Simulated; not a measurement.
# The 1T-ZrSSe monolayer between two gates

How does the 1T-ZrSSe monolayer take up charge from its gate?

Calculated with an electronic-structure code; plane-wave DFT, PBE-D3(BJ), built-in PAW.

### 1. Starting point

The cell holds 3 atoms: 1 Se, 1 Zr and 1 S. Its edges and angles: a = 3.740 Å, b = 3.740 Å, c = 37.602 Å, α = 90.0°, β = 90.0°, γ = 120.0°. Vacuum lies along c.

### 2. Relaxing the slab

The starting cell is a guess, so the in-plane lattice and the atoms are relaxed first, with the slab cut off from its images along the normal.

input.yaml

```yaml
crystal:
  lattice:
    - [3.74, 0.0, 0.0]
    - [-1.87, 3.2389350102, 0.0]
    - [0.0, 0.0, 37.6022577791]
  atoms:
    - { symbol: Se, position: [0.6666666667, 0.3333333333, 0.4560896343] }
    - { symbol: Zr, position: [0.0, 0.0, 0.5032857557] }
    - { symbol: S, position: [0.3333333333, 0.6666666667, 0.5439103657] }
  periodic: [true, true, false]
kpoints:
  mp_grid: { grid: [12, 12, 1] }
hamiltonian:
  xc: pbe
  dispersion: d3bj
scf:
  occupations: { method: fermi_dirac, width: 0.05 }
  convergence: { dr2_threshold: 1.0e-09 }
relax:
  f_tol: 0.004
  max_steps: 90
  cell: {}
output:
  write_potential: true
  write_density: true
  volumetric_format: npy
```

Run with:

```sh
$ dft run input.yaml --threads 4 --pin off --max-ram 8192MiB --backend cpu --events-out ev --progress --plain --runs-dir out
```

Numbers of over 12 decimals in the logs are rounded to 6 here.

The log of the run:

```text
Warning: relax.cell: scf.convergence.dr2_threshold = 1e-9 eV is looser than the 1.69539358454e-10 eV advised for a relaxation that steers and ends on the stress (1e-10 eV for each atom of the cell: 3, times the square of relax.cell.stress_2d_tol = 0.05 N/m over 13.3 Å (the atoms' height at the walk's start and 5 Å past either face), 3.759e-2 GPa, over a crystal's default 0.05). What an SCF threshold leaves in a stress goes as its square root, and in the free energy as the threshold itself, and one threshold admits the most on a small cell: [figures from the program's tests cut] Set scf.convergence.dr2_threshold to 1.69539358454e-10 eV or tighter. [rest of the remark cut]
Engine: dft, aarch64-unknown-linux-gnu
Pseudopotentials: kind: paw
Pseudopotential: Se, paw, valence charge 16, recommended cutoff 420 eV (normal), Se.paw
Pseudopotential: Zr, paw, valence charge 12, recommended cutoff 420 eV (normal), Zr.paw
Pseudopotential: S, paw, valence charge 6, recommended cutoff 420 eV (normal), S.paw
Functional definition: PBE
  parameter kappa = 0.804
  parameter beta = 0.066725
  exchange = pbe_x(kappa = kappa, mu = beta*pi^2/3)
  correlation = pbe_c(beta = beta)
Crystal: 3 atoms, lattice volume = 455.499 Å³
Basis set: ecut = 420 eV, 8957 PW (Γ), exchange–correlation on 50×50×512 points (8 copies of the dense FFT grid, shifted against one another)
Bands: 21, of which v1, the nominal top of the filled ones, is band 17 counted from 1 (16 counted from 0)
Symmetry: 6 space group operations
Space group: P3m1 (ITA 156), of the structure as read, at distance tolerance 7.7e-5 Å
k-points: 19 of 144 (time reversal used)
Non-local potential: Se, projectors of the file, l = 0: 2, l = 1: 2, l = 2: 3, l = 3: 1
Non-local potential: Zr, projectors of the file, l = 0: 3, l = 1: 2, l = 2: 2, l = 3: 2
Non-local potential: S, projectors of the file, l = 0: 2, l = 1: 2, l = 2: 2
PAW form: soft (Blöchl's): semilocal exchange-correlation on the pseudo side does not see the compensation charge
PAW one-centre angular grid: Se, 590 points (default); XC on 64 Gauss nodes
PAW one-centre angular grid: Zr, 590 points (default); XC on 64 Gauss nodes
PAW one-centre angular grid: S, 110 points (default); XC on 64 Gauss nodes
Initial density: superposition of atomic densities (neutral atoms: chi_scale 0, normalization atom), corrected by the library's trained network
Initial wavefunctions: pseudopotential atomic-orbital guess
Functional: x = pbe(κ = 0.804, μ = 0.219515), c = pbe(β = 0.066725)
SCF iter   1: F=—  HF=-10559.918706 eV  |F-HF|=—  |Δ(HF+E_count)|=         —  Δρ=9.20e-4  dr2=3.99e-2  ethr=1.77e-3  ⟨swp⟩=11.2  Hψ=2732  notcnv=0
preconditioner: auto → Resta (q_TF=auto, 1.770 Å⁻¹)  ε∞=1.9  [insulator: Δε(μ)=0.386 eV  Ē_g=7.173 eV  σ=0.050 eV  W_gap=0.95  n_scr=20 (ndim 8)  ℏωp=7.0 eV  f_vac=0.810  D(μ)=0.04/eV (n_scr^D=0)  ε∞_Penn≈1.9  vacuum switching on, ρ_ref=3.7e-3 e/Å³]
SCF iter   2: F=—  HF=-10559.928758 eV  |F-HF|=—  |Δ(HF+E_count)|=   1.01e-2  Δρ=1.73e-3  dr2=1.45e-1  ethr=1.17e-4  ⟨swp⟩=4.1  Hψ=923  notcnv=0
preconditioner: auto → LDOS  [insulator: Δε(μ)=0.272 eV  Ē_g=7.164 eV  σ=0.050 eV  W_gap=0.86  n_scr=20 (ndim 8)  ℏωp=7.0 eV  f_vac=0.810  D(μ)=0.11/eV (n_scr^D=2)  ε∞_Penn≈1.9  β→1.0]
SCF iter   3: F=—  HF=-10559.916945 eV  |F-HF|=—  |Δ(HF+E_count)|=   1.18e-2  Δρ=3.85e-4  dr2=2.01e-3  ethr=1.17e-4  ⟨swp⟩=2.9  Hψ=646  notcnv=0
SCF iter   4: F=—  HF=-10559.916439 eV  |F-HF|=—  |Δ(HF+E_count)|=   5.06e-4  Δρ=9.47e-5  dr2=7.46e-5  ethr=5.91e-6  ⟨swp⟩=3.1  Hψ=678  notcnv=0
SCF iter   5: F=—  HF=-10559.916464 eV  |F-HF|=—  |Δ(HF+E_count)|=   2.44e-5  Δρ=2.85e-5  dr2=1.38e-5  ethr=2.19e-7  ⟨swp⟩=3.1  Hψ=765  notcnv=0
SCF iter   6: F=—  HF=-10559.916465 eV  |F-HF|=—  |Δ(HF+E_count)|=   1.61e-6  Δρ=1.40e-5  dr2=2.95e-6  ethr=4.05e-8  ⟨swp⟩=3.0  Hψ=633  notcnv=0
SCF iter   7: F=—  HF=-10559.916549 eV  |F-HF|=—  |Δ(HF+E_count)|=   8.38e-5  Δρ=4.42e-6  dr2=1.94e-7  ethr=8.66e-9  ⟨swp⟩=2.9  Hψ=665  notcnv=0
SCF iter   8: F=—  HF=-10559.916549 eV  |F-HF|=—  |Δ(HF+E_count)|=   1.16e-7  Δρ=1.61e-6  dr2=2.51e-8  ethr=5.70e-10  ⟨swp⟩=2.8  Hψ=722  notcnv=0
SCF iter   9: F=—  HF=-10559.916549 eV  |F-HF|=—  |Δ(HF+E_count)|=   1.44e-8  Δρ=3.39e-7  dr2=1.33e-9  ethr=7.38e-11  ⟨swp⟩=2.8  Hψ=691  notcnv=0
SCF iter  10: F=-10559.916549 eV  HF=-10559.916549 eV  |F-HF|=1.12e-9  |Δ(HF+E_count)|=   1.95e-9  Δρ=7.29e-8  dr2=1.73e-11  ethr=2.94e-12  ⟨swp⟩=10.9  Hψ=2831  notcnv=0
SCF 1 converged in 10 iterations: F = -10559.916549 eV  dr2 = 1.73e-11
  greatest PAW one-centre occupation: 1.000 electrons in one spin orbital (limit 2), on the Se atom at site 0 (counted from 0), in its partial waves of l = 2
relax step   1: F+E_penalty+E_count = -10559.91654916 eV  Δ(F+E_penalty+E_count) = +0.000e0 eV  max|allowed force component| = 1.395e0 eV/Å  Δτ_max = 0.0000 Å  P = -3.663 N/m  Ω = 455.499 Å³  fix = [c, alpha, beta]  reactions: c +0.000 N/m  (10 SCF iters, accepted)
Crystal: 3 atoms, lattice volume = 451.346 Å³
Basis set: ecut = 420 eV, 8861 PW (Γ), exchange–correlation on 50×50×512 points (8 copies of the dense FFT grid, shifted against one another)
Initial density: handed on by an earlier stage of this run
Initial wavefunctions: those handed on with the density
iter 1 solved again at ethr=8.18e-4 eV; its pass at ethr=3.10e-3 eV (dr2=2.78e-1 eV) is discarded
SCF iter   1: F=—  HF=-10560.153658 eV  |F-HF|=—  |Δ(HF+E_count)|=         —  Δρ=4.24e-3  dr2=3.03e-1  ethr=8.18e-4  ⟨swp⟩=2.0  Hψ=3183  notcnv=0
eigensolver tolerance schedule calibrated: the retry pair's looser diagonalisation under-reported the residual by θ = 0.08 (0.14/decade); ethr = c·dr2/N_el runs at the constant in force after the calibration composes with the one it found (an armed cap, an earlier calibration), c = 4.9e-2
preconditioner: auto → Resta (q_TF=auto, 1.773 Å⁻¹)  ε∞=1.9  [insulator: Δε(μ)=0.758 eV  Ē_g=7.555 eV  σ=0.050 eV  W_gap=1.00  n_scr=20 (ndim 8)  ℏωp=7.0 eV  f_vac=0.820  D(μ)=0.00/eV (n_scr^D=0)  ε∞_Penn≈1.9  vacuum switching on, ρ_ref=4.1e-3 e/Å³]
SCF iter   2: F=—  HF=-10560.113996 eV  |F-HF|=—  |Δ(HF+E_count)|=   3.97e-2  Δρ=3.00e-3  dr2=1.09e-1  ethr=4.41e-4  ⟨swp⟩=4.3  Hψ=879  notcnv=0
SCF iter   3: F=—  HF=-10560.092486 eV  |F-HF|=—  |Δ(HF+E_count)|=   2.15e-2  Δρ=9.54e-4  dr2=5.09e-3  ethr=1.58e-4  ⟨swp⟩=3.2  Hψ=818  notcnv=0
SCF iter   4: F=—  HF=-10560.092937 eV  |F-HF|=—  |Δ(HF+E_count)|=   4.51e-4  Δρ=5.70e-4  dr2=1.08e-2  ethr=7.40e-6  ⟨swp⟩=3.4  Hψ=885  notcnv=0
[...]
Crystal: 3 atoms, lattice volume = 449.448 Å³
Basis set: ecut = 420 eV, 8825 PW (Γ), exchange–correlation on 50×50×512 points (8 copies of the dense FFT grid, shifted against one another)
iter 1 solved again at ethr=9.34e-5 eV; its pass at ethr=3.10e-3 eV (dr2=3.18e-2 eV) is discarded
SCF iter   1: F=—  HF=-10560.134488 eV  |F-HF|=—  |Δ(HF+E_count)|=         —  Δρ=1.38e-3  dr2=2.92e-2  ethr=9.34e-5  ⟨swp⟩=2.1  Hψ=2913  notcnv=0
preconditioner: auto → Resta (q_TF=auto, 1.774 Å⁻¹)  ε∞=1.8  [insulator: Δε(μ)=0.702 eV  Ē_g=7.612 eV  σ=0.050 eV  W_gap=1.00  n_scr=20 (ndim 8)  ℏωp=7.0 eV  f_vac=0.814  D(μ)=0.00/eV (n_scr^D=0)  ε∞_Penn≈1.8  vacuum switching on, ρ_ref=4.2e-3 e/Å³]
SCF iter   2: F=—  HF=-10560.131516 eV  |F-HF|=—  |Δ(HF+E_count)|=   2.97e-3  Δρ=1.04e-3  dr2=1.47e-2  ethr=8.58e-5  ⟨swp⟩=3.1  Hψ=734  notcnv=0
SCF iter   3: F=—  HF=-10560.129050 eV  |F-HF|=—  |Δ(HF+E_count)|=   2.47e-3  Δρ=3.71e-4  dr2=1.11e-3  ethr=4.32e-5  ⟨swp⟩=2.7  Hψ=661  notcnv=0
SCF iter   4: F=—  HF=-10560.129043 eV  |F-HF|=—  |Δ(HF+E_count)|=   7.24e-6  Δρ=2.54e-4  dr2=2.24e-3  ethr=3.25e-6  ⟨swp⟩=3.2  Hψ=757  notcnv=0
SCF iter   5: F=—  HF=-10560.128839 eV  |F-HF|=—  |Δ(HF+E_count)|=   2.04e-4  Δρ=7.95e-5  dr2=7.87e-5  ethr=3.25e-6  ⟨swp⟩=2.7  Hψ=539  notcnv=0
SCF iter   6: F=—  HF=-10560.128806 eV  |F-HF|=—  |Δ(HF+E_count)|=   3.26e-5  Δρ=2.02e-5  dr2=5.59e-6  ethr=2.31e-7  ⟨swp⟩=3.1  Hψ=730  notcnv=0
SCF iter   7: F=—  HF=-10560.128806 eV  |F-HF|=—  |Δ(HF+E_count)|=   2.77e-7  Δρ=4.46e-6  dr2=1.49e-7  ethr=1.64e-8  ⟨swp⟩=3.1  Hψ=652  notcnv=0
SCF iter   8: F=—  HF=-10560.128891 eV  |F-HF|=—  |Δ(HF+E_count)|=   8.46e-5  Δρ=1.43e-6  dr2=2.06e-8  ethr=4.39e-10  ⟨swp⟩=3.3  Hψ=836  notcnv=0
SCF iter   9: F=—  HF=-10560.128891 eV  |F-HF|=—  |Δ(HF+E_count)|=   3.10e-8  Δρ=3.36e-7  dr2=1.49e-9  ethr=6.05e-11  ⟨swp⟩=3.5  Hψ=836  notcnv=0
SCF iter  10: F=-10560.128891 eV  HF=-10560.128891 eV  |F-HF|=1.86e-10  |Δ(HF+E_count)|=  2.87e-10  Δρ=1.30e-7  dr2=2.14e-10  ethr=2.94e-12  ⟨swp⟩=10.6  Hψ=2769  notcnv=0
SCF 3 converged in 10 iterations: F = -10560.128891 eV  dr2 = 2.14e-10
relax step   3: F+E_penalty+E_count = -10560.12889079 eV  Δ(F+E_penalty+E_count) = -3.694e-2 eV  max|allowed force component| = 5.608e-2 eV/Å  Δτ_max = 0.0669 Å  P = -0.439 N/m  Ω = 449.448 Å³  energy of the carried Pulay correction = +8.171e-5 eV  fix = [c, alpha, beta]  reactions: c -0.000 N/m  (10 SCF iters, accepted)
[...]
relax step   4: F+E_penalty+E_count = -10560.12999894 eV  Δ(F+E_penalty+E_count) = -1.108e-3 eV  max|allowed force component| = 1.641e-2 eV/Å  Δτ_max = 0.0007 Å  P = -0.121 N/m  Ω = 447.091 Å³  energy of the carried Pulay correction = +1.138e-4 eV  fix = [c, alpha, beta]  reactions: c -0.000 N/m  (8 SCF iters, accepted)
[...]
relax step   5: F+E_penalty+E_count = -10560.13012846 eV  Δ(F+E_penalty+E_count) = -1.295e-4 eV  max|allowed force component| = 3.387e-3 eV/Å  Δτ_max = 0.0019 Å  P = +0.002 N/m  Ω = 445.962 Å³  energy of the carried Pulay correction = +1.293e-4 eV  fix = [c, alpha, beta]  reactions: c +0.000 N/m  (8 SCF iters, accepted)
Initial wavefunctions: pseudopotential atomic-orbital guess (no wavefunctions were taken with the density)
iter 1 solved again at ethr=9.61e-8 eV; its pass at ethr=3.10e-3 eV (dr2=3.27e-5 eV) is discarded
SCF iter   1: F=—  HF=-10560.129902 eV  |F-HF|=—  |Δ(HF+E_count)|=         —  Δρ=7.49e-6  dr2=3.24e-8  ethr=9.61e-8  ⟨swp⟩=6.2  Hψ=4612  notcnv=0
preconditioner: auto → Resta (q_TF=auto, 1.777 Å⁻¹)  ε∞=1.9  [insulator: Δε(μ)=0.623 eV  Ē_g=7.598 eV  σ=0.050 eV  W_gap=1.00  n_scr=20 (ndim 8)  ℏωp=7.0 eV  f_vac=0.815  D(μ)=0.00/eV (n_scr^D=0)  ε∞_Penn≈1.9  vacuum switching on, ρ_ref=4.2e-3 e/Å³]
SCF iter   2: F=—  HF=-10560.129979 eV  |F-HF|=—  |Δ(HF+E_count)|=   7.70e-5  Δρ=3.80e-6  dr2=9.63e-9  ethr=9.54e-11  ⟨swp⟩=4.3  Hψ=1196  notcnv=0
SCF iter   3: F=—  HF=-10560.129979 eV  |F-HF|=—  |Δ(HF+E_count)|=   2.30e-8  Δρ=1.23e-6  dr2=1.58e-8  ethr=2.83e-11  ⟨swp⟩=2.7  Hψ=779  notcnv=0
SCF iter   4: F=—  HF=-10560.129979 eV  |F-HF|=—  |Δ(HF+E_count)|=  5.98e-10  Δρ=6.27e-7  dr2=3.14e-9  ethr=2.83e-11  ⟨swp⟩=2.8  Hψ=616  notcnv=0
SCF iter   5: F=-10560.129979 eV  HF=-10560.129979 eV  |F-HF|=5.15e-10  |Δ(HF+E_count)|=  1.91e-10  Δρ=2.99e-7  dr2=2.57e-10  ethr=2.94e-12  ⟨swp⟩=13.2  Hψ=3399  notcnv=0
SCF 6 converged in 5 iterations: F = -10560.129979 eV  dr2 = 2.57e-10
relax step   6: F+E_penalty+E_count = -10560.12997938 eV  Δ(F+E_penalty+E_count) = +1.491e-4 eV  max|allowed force component| = 3.380e-3 eV/Å  Δτ_max = 0.0000 Å  P = +0.003 N/m  Ω = 445.962 Å³  fix = [c, alpha, beta]  reactions: c +0.000 N/m  stress off target by 2.93e-3 N/m on what of the cell is left free  SCF on the basis re-selected at this cell (its energy is not comparable with the rows above)  (5 SCF iters)
basis re-selected at this cell: Δ(F+E_penalty+E_count) = +1.491e-4 eV, ΔP = +0.001 N/m vs the last step (what re-selecting the basis moved, of the pressure what is left beyond the Pulay correction that the steps carried, after the strain that the cell walked since its last selection, with what the two solves' SCF thresholds leave and, on support functions, any second-order correction that the steps lacked; it is no m [...]
SCF converged after 5 iterations
Free energy (F): -10560.129979 eV
Harris-Foulkes:  -10560.129979 eV  (|F-HF|=5.15e-10)
Internal energy: -10560.129910 eV  (E = F + TS)
E sigma→0 (E₀):  -10560.129945 eV
Entropy (-TS):   -0.000070 eV (-0.023 meV/atom)
Fermi energy:    -5.496073 eV
--- Per-component energies (eV) ---
  E_band       = -1003.195343
  E_kinetic    = 558.481085
  E_local      = -73426.503909  (includes V_loc(G=0)·N_el)
  E_nonlocal   = -489.716338
  E_hartree    = 36298.513187
  E_xc         = -363.959200
  E_vxc        = -377.676668  (∫ρ·V_xc dr)
  E_paw        = -5464.578979  (= ΣΔE_a)
  E_vpaw       = 135.195507  (= ΣTr[D̂ρ^β])
  E_aug_tail   = -0.000568  (compensation charges beyond the density's cutoff)
  E_ewald      = 32328.412940
  E_disp       = -0.778126  (pairwise vdW)
  E_smearing   = -0.000070  (= −TS)
  E_closure    = 0.000000  (closes the sum)
  Σ components = -10560.129979   (vs F -10560.129979, Δ=0.00e0)
--- Forces (eV/Å), atoms counted from 1 ---
  atom   1  Se     0.00000000    -0.00000000     0.00093095
  atom   2  Zr    -0.00000000     0.00000000    -0.00338074
  atom   3  S      0.00000000     0.00000000     0.00244616
  max |Σ_I F_I| component: 3.63e-6 eV/Å
--- 2D stress c σ (N/m, compression-positive) ---
        0.002931      -0.000000       0.000000
       -0.000000       0.002931       0.000000
        0.000000       0.000000       0.000000
  P = ½ c Tr σ = 0.0029 N/m
--- Band table (eV; the first three rows and the last of 19) ---
  k-point 0: bands = [... 13 lower, -8.6470, -7.0192, -5.7826, -5.7826, -4.5415, -4.5415, -3.7988, -1.0678]
  k-point 1: bands = [... 13 lower, -8.6120, -6.8659, -6.3156, -6.0229, -4.4658, -4.2645, -3.6598, -1.4758]
  k-point 2: bands = [... 13 lower, -8.5300, -7.3739, -6.5720, -6.4121, -4.5653, -3.7829, -3.3765, -1.8749]
  k-point 18: bands = [... 13 lower, -9.1764, -8.0596, -7.8385, -7.7716, -3.7649, -3.3005, -3.0484, -1.1597]
  the weakly bound empty levels are not read free of the cell's end (no_gap_told)
--- Relaxed structure (5 steps of the walk, 5 accepted, 1 SCFs on fresh bases) ---
  F+E_penalty+E_count = -10560.12997938 eV   max|allowed force component| = 3.380e-3 eV/Å   (the final SCF, on the basis selected at the relaxed cell)
  cell:  # Å, volume = 445.9617 Å³
    - [3.700637, -2.9134323137176476e-18, 0]
    - [-1.850319, 3.204846, 0]
    - [0, 0, 37.6022577791]
  atoms:
    - { symbol: Se, position: [0.666667, 0.333333, 0.459454] }
    - { symbol: Zr, position: [0, 0, 0.503290] }
    - { symbol: S, position: [0.333333, 0.666667, 0.540542] }
```

Elapsed: 33 s, on 4 threads of Arm Neoverse V1, shared host; peak memory 0.78 GiB.

Relaxation path:

```csv
step,energy less that of the first step (eV),largest force component (eV/Å),volume (Å³)
1,0.0000,1.3952,455.50
2,-0.1754,0.6562,451.35
3,-0.2123,0.0561,449.45
4,-0.2135,0.0164,447.09
5,-0.2136,0.0034,445.96
6*,-0.2134,0.0034,445.96
```

Relaxation steps marked * repeat the geometry before them on a plane-wave basis chosen anew for their cell, so energy and pressure can jump there.

The run keeps the 6 symmetry operations that it works with, so distortions that break them were not tested.

```csv
cell as run,before,after,change
a (Å),3.740,3.701,-1.1 %
b (Å),3.740,3.701,-1.1 %
```

The atoms that moved most (Å, along periodic axes as changes of fractional coordinates times the final cell, across vacuum about the mean position):

```csv
atom,dx,dy,dz,length
S3,0.000,0.000,-0.127,0.127
Se1,0.000,0.000,0.127,0.127
```

Final coordinates:

```xyz
3
Lattice="3.7006 0.0000 0.0000 -1.8503 3.2048 0.0000 0.0000 0.0000 37.6023" Properties=species:S:1:pos:R:3
Se    1.8503    1.0683   17.2765
Zr    0.0000    0.0000   18.9248
S     0.0000    2.1366   20.3256
```

The lattice constant a goes from 3.740 to 3.701 Å.

(Part 1 of 4 ends here.)

[Logs are printed without paths, hosts, clocks, repeated set-up lines and the standing remarks that a program may print on its own settings, such as how far it seeks lower states.]

[Hosts, paths, dates, database ids (printed as entryN), source tags and the programs' standing remarks are cut or masked in the printed files.]

[Maps of the electrostatic potential energy from the program leave out the sawtooth potential of an applied field or a dipole correction, so their vacuum need not be flat; planar profiles and work functions include it.]
